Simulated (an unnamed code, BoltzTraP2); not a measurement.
# LiCuH2 (invented, CuAu-ordered zincblende type): band edges, effective masses and transport, part 3 of 3

How do electrons and holes move in LiCuH2 (invented, CuAu-ordered zincblende type)? Find the band edges, their curvature and the transport coefficients against doping.

unnamed code; DFT LDA, scalar-relativistic, plane waves, PAW.

So far, hole density-of-states mass at 300 K (m_e): step 10 (transport from the interpolated bands) 2.36.

## (11) The same bands in BoltzTraP2

A public code on the same bands checks the own sums.

This step: DFT LDA, scalar-relativistic, plane waves, PAW; rigid bands, constant relaxation time (BoltzTraP2 26.3.1).

The run is started by

```
$ btp2 -vv -n 2 interpolate -m 5 -e -0.2 -E 0.2 boltztrap.boltztrap
$ btp2 -vv -n 2 integrate interpolation.bt2 250:800:250
```

Wall time 6.6 s (2 threads of Arm Neoverse V2, shared host); peak memory 0.39 GiB.

Resolved: 1.6 or more steps of the interpolation mesh to the thermal or Fermi wavevector, and some 400 points in the thermal shell; interpolated between the rows of .condtens and .halltens to the stated doping; y agrees with x. Transport, by row:

```
T (K)  doping (cm^-3, + holes)  mu - E_VBM (eV)  S x (uV/K)  S z (uV/K)  sigma/tau x (1/(Ω m s))  sigma/tau z (1/(Ω m s))  kappa_e/tau x (W/(m K s))  kappa_e/tau z (W/(m K s))  R_H xyz, B along z (cm³/C)  resolved by the mesh
  250                 -1.00e21            0.538         4.5       -27.2                  8.52e19                  5.49e19                    4.72e14                    3.24e14                    -0.00251                    no
  250                 -3.00e20            0.302       -17.6       -42.2                  2.70e19                  1.46e19                    1.37e14                    1.04e14                    -0.00708                    no
  250                 -1.00e20            0.204      -135.2       -96.1                  7.24e18                  5.01e18                    4.61e13                    3.18e13                     -0.0289                    no
  250                 -3.00e19           0.1452      -138.1        -174                  2.38e18                  1.55e18                    1.69e13                    7.32e12                     -0.0818                    no
  250                 -1.00e19           0.1138      -192.2        -252                  1.04e18                  5.34e17                    8.35e12                    3.71e12                       -0.16                    no
  250                 -1.00e18           0.0807      -141.3      -209.4                  3.62e17                  1.63e17                    1.19e13                    5.59e12                      -0.211                    no
  250                  1.00e18           0.0671        20.3       -39.5                  2.95e17                  1.27e17                    1.42e13                    6.88e12                       0.084                    no
  250                  1.00e19           0.0395       297.8         287                  5.00e17                  2.02e17                    1.01e13                    4.95e12                       0.411                    no
  250                  3.00e19           0.0145       282.1         286                  1.32e18                  5.28e17                    9.29e12                    4.11e12                       0.182                    no
  250                  1.00e20          -0.0187       195.5       202.5                  4.33e18                  1.75e18                    2.25e13                    9.14e12                      0.0561                    no
  250                  3.00e20          -0.0616         124       124.7                  1.25e19                  5.35e18                    7.32e13                    2.86e13                      0.0192                    no
  250                  1.00e21          -0.1433        53.5        69.4                  4.36e19                  1.79e19                    2.53e14                    1.07e14                     0.00531                    no
  500                 -1.00e21           0.5365       -21.4       -44.3                  7.97e19                  5.40e19                    8.66e14                    5.98e14                    -0.00275                    no
  500                 -3.00e20           0.2972       -73.9       -91.5                  2.47e19                  1.59e19                    2.78e14                    1.74e14                     -0.0083                    no
  500                 -1.00e20           0.1894      -153.5      -153.1                  8.75e18                  5.45e18                    1.09e14                    6.80e13                     -0.0218                    no
  500                 -3.00e19           0.1279      -145.9      -172.5                  3.76e18                  2.29e18                    1.37e14                    6.56e13                     -0.0386                    no
  500                 -1.00e19           0.1066       -89.4      -139.4                  2.98e18                  1.72e18                    1.64e14                    7.81e13                     -0.0303                    no
  500                 -1.00e18            0.096       -44.6      -105.9                  2.77e18                  1.54e18                    1.76e14                    8.53e13                     -0.0189                    no
  500                  1.00e18           0.0939       -33.7       -96.6                  2.75e18                  1.51e18                    1.77e14                    8.65e13                     -0.0156                    no
  500                  1.00e19           0.0838        18.2       -51.5                  2.67e18                  1.41e18                    1.83e14                    9.21e13                    -9.20e-5                    no
  500                  3.00e19           0.0652       117.6        50.8                  2.81e18                  1.37e18                    1.80e14                    9.56e13                      0.0287                    no
  500                  1.00e20           0.0216       231.8       210.6                  4.87e18                  2.10e18                    1.36e14                    7.38e13                      0.0412                   yes
  500                  3.00e20           -0.037       199.5       198.8                  1.30e19                  5.46e18                    1.67e14                    7.56e13                      0.0176                   yes
  500                  1.00e21          -0.1294       126.9       129.2                  4.25e19                  1.80e19                    4.95e14                    2.07e14                     0.00529                    no
  750                 -1.00e21           0.5323       -50.2       -62.2                  7.68e19                  5.31e19                    1.31e15                    8.89e14                    -0.00291                    no
  750                 -3.00e20           0.2874      -111.7      -120.9                  2.48e19                  1.63e19                    4.72e14                    2.85e14                    -0.00829                    no
  750                 -1.00e20           0.1809      -124.3      -148.1                  1.14e19                  7.00e18                    4.60e14                    2.36e14                     -0.0143                    no
  750                 -3.00e19           0.1373       -71.5        -117                  8.40e18                  4.92e18                    5.80e14                    2.86e14                     -0.0118                    no
  750                 -1.00e19           0.1242       -41.5       -94.9                  7.91e18                  4.51e18                    6.17e14                    3.06e14                     -0.0089                    no
  750                 -1.00e18           0.1187       -27.3       -83.9                  7.75e18                  4.36e18                    6.31e14                    3.14e14                    -0.00737                    no
  750                  1.00e18            0.116       -19.7       -77.7                  7.69e18                  4.30e18                    6.36e14                    3.18e14                    -0.00629                    no
  750                  1.00e19            0.109         0.8       -60.5                  7.57e18                  4.16e18                    6.50e14                    3.28e14                    -0.00389                    no
  750                  3.00e19           0.0999        28.6       -35.7                  7.51e18                  4.03e18                    6.61e14                    3.38e14                    -6.99e-4                    no
  750                  1.00e20           0.0657       131.1        70.9                  8.18e18                  3.99e18                    6.45e14                    3.49e14                       0.011                   yes
  750                  3.00e20          9.00e-4       214.5       194.4                  1.42e19                  6.22e18                    5.16e14                    2.77e14                      0.0136                   yes
  750                  1.00e21          -0.1048       173.2       171.5                  4.21e19                  1.79e19                    7.62e14                    3.33e14                     0.00514                    no
```

## (12) Another input tried, k-mesh 12×12×10

In this try the input is made faulty on purpose, to show what that does.

An input tried on the way.

This step: DFT LDA, scalar-relativistic, plane waves, PAW (unnamed code).

File input.yaml:

```yaml
crystal:
  lattice:
    - [2.7604557131, 0.0, 0.0]
    - [0.0, 2.7604557131, 0.0]
    - [0.0, 0.0, 4.1091789633]
  atoms:
    - { symbol: Li, position: [0.0, 0.0, 0.0] }
    - { symbol: Cu, position: [0.5, 0.5, 0.5] }
    - { symbol: H, position: [0.0, 0.5, 0.2756865609] }
    - { symbol: H, position: [0.5, 0.0, 0.7243134391] }
kpoints:
  mp_grid: { grid: [12, 12, 10] }
hamiltonian:
  xc: lda
scf:
  occupations: { method: gaussian, width: 0.01 }
output:
  forces: true
  stress: true
  eigenvalues: true
  boltztrap: { nscf_kmesh: { kspacing: 0.1 } }
```

The run is started by

```
$ dft run input.yaml --threads 2 --pin off --max-ram 5120MiB --backend cpu --events-out ev --progress --plain --runs-dir out
```

It took 0.01 s on 2 threads; peak memory 0.17 GiB.

The program refused the input before any cycle.

The program's message: “Error: YAML parse error: error: line 21 column 28: expected sequence start
  --> <input>:21:28
   |
19 |   stress: true
20 |   eigenvalues: true
21 |   boltztrap: { nscf_kmesh: { kspacing: 0.1 } } …”

The fault put into the input: a spacing typed where the band mesh wants three integers.

## (13) Summary of results

| Item | Value |
| --- | --- |
| gap | 0.118 eV, indirect |
| valence-band maximum | Γ–M at 0.55 |
| conduction-band minimum | R |
| electron masses (mₑ) | 0.171, 0.541, 1.78 |
| electron valleys | 2 |
| hole masses (mₑ) | 0.502, 0.849, 1.67 |
| hole valleys | 4 |
| Seebeck coefficient at 300 K, n-type 1e19 cm⁻³ (x, y, z) | -219, -219, -238 µV/K |
| Seebeck coefficient at 300 K, p-type 1e19 cm⁻³ (x, y, z) | 221, 221, 160 µV/K |

In words: LiCuH2 (invented, CuAu-ordered zincblende type) has an indirect gap of 0.12 eV at this level, from Γ–M at 0.55 to R, with conductivity masses of 0.36 mₑ (from the curvature) for electrons and 0.80 mₑ for holes. The conduction valley is strongly anisotropic: its heaviest mass is 10 times its lightest. At 1e20 cm⁻³ and 300 K the power factor over τ is larger for holes, by a factor of 1.9; equal relaxation times are assumed, which favours heavy bands. At low doping and high temperature, carriers excited across this gap cut the Seebeck coefficient and raise the Lorenz number. Semilocal functionals usually give gaps that are too small, and light masses that are too light along with them. The structure was built on a prototype and is not known to exist; its stability against other structures was not tested.

[Launcher and loader lines and one remark on files are left out of these logs.]

[Logs are printed without paths, hosts, clocks, repeated set-up lines and the standing remarks that a program may print on its own settings, such as how far it seeks lower states.]

[Hosts, paths, dates, database ids (printed as entryN), source tags and the programs' standing remarks are cut or masked in the printed files.]
